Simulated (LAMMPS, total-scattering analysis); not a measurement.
# Worked example: from partials to totals in Cu40Zr60

A simulated model of Cu40Zr60 at 2450 K, zero pressure, from classical molecular dynamics (LAMMPS) with the Finnis-Sinclair Cu-Zr potential (Mendelev, file CuZr_mm.eam.fs of the LAMMPS distribution). The average runs over 8.0 ps of 600 atoms. It is a liquid; how it was made: 600 atoms placed at random at 6.56 g/cm^3, melted at 2870 K for 8 ps, cooled at 50 K/ps. Whether this temperature lies above the real melting point isn't tested here; fast cooling can keep a melt undercooled. Atom fractions Cu 0.4000, Zr 0.6000; masses Cu 63.546, Zr 91.224 u; density 6.3440 g/cm³; coherent lengths Cu 7.718, Zr 7.16 fm. Faber–Ziman partials at a few Q:

| Q (Å⁻¹) | S Cu–Zr | S Zr–Zr | S Cu–Cu |
| --- | --- | --- | --- |
| 1.40 | 0.183 | -0.116 | 0.471 |
| 2.60 | 2.110 | 1.868 | 1.464 |
| 4.80 | 1.179 | 1.075 | 0.989 |

**Tasks.** (a) The number density. (b) The neutron weights. (c) The neutron S(Q) at the listed Q. (d) The Bhatia–Thornton terms S_NN and S_CC there.

(a) The mean mass is 0.4000×63.546 + 0.6000×91.224 = 80.153 u, so ρ₀ = 6.3440/(80.153 × 1.66054) = 0.04766 Å⁻³.

(b) ⟨b⟩ = 0.4000×7.718 + 0.6000×7.16 = 7.383 fm. The weight of a pair is ci cj bi bj (2 − δij)/⟨b⟩²: Cu–Zr 0.487, Zr–Zr 0.339, Cu–Cu 0.175; they sum to 1.000.

(c) S = 1 + Σ w (Sij − 1). At 1.40 Å⁻¹: 1 − 0.398 − 0.378 − 0.092 = 0.132; Cu–Zr pulls down most. At 2.60 Å⁻¹: 1 + 0.540 + 0.294 + 0.081 = 1.915; Cu–Zr pushes up most. At 4.80 Å⁻¹: 1 + 0.087 + 0.025 − 0.002 = 1.110; Cu–Zr pushes up most.

(d) S_NN = c₁²S₁₁ + c₂²S₂₂ + 2c₁c₂S₁₂ and S_CC = c₁c₂[1 + c₁c₂(S₁₁ + S₂₂ − 2S₁₂)], with 1 = Cu: 1.40 Å⁻¹: S_NN = 0.12, S_CC/(c₁c₂) = 1.00; 2.60 Å⁻¹: S_NN = 1.92, S_CC/(c₁c₂) = 0.79; 4.80 Å⁻¹: S_NN = 1.11, S_CC/(c₁c₂) = 0.93. A random mixture has S_CC/(c₁c₂) = 1; a value well above it means concentration waves of period 2π/Q: alternation near the main peak or below it, clustering toward Q = 0.

Measured cost: 39 s on 1 thread of Arm Neoverse V1, shared host (LAMMPS, dynamics of 15808 steps in all, Zr3Cu2, 600 atoms).
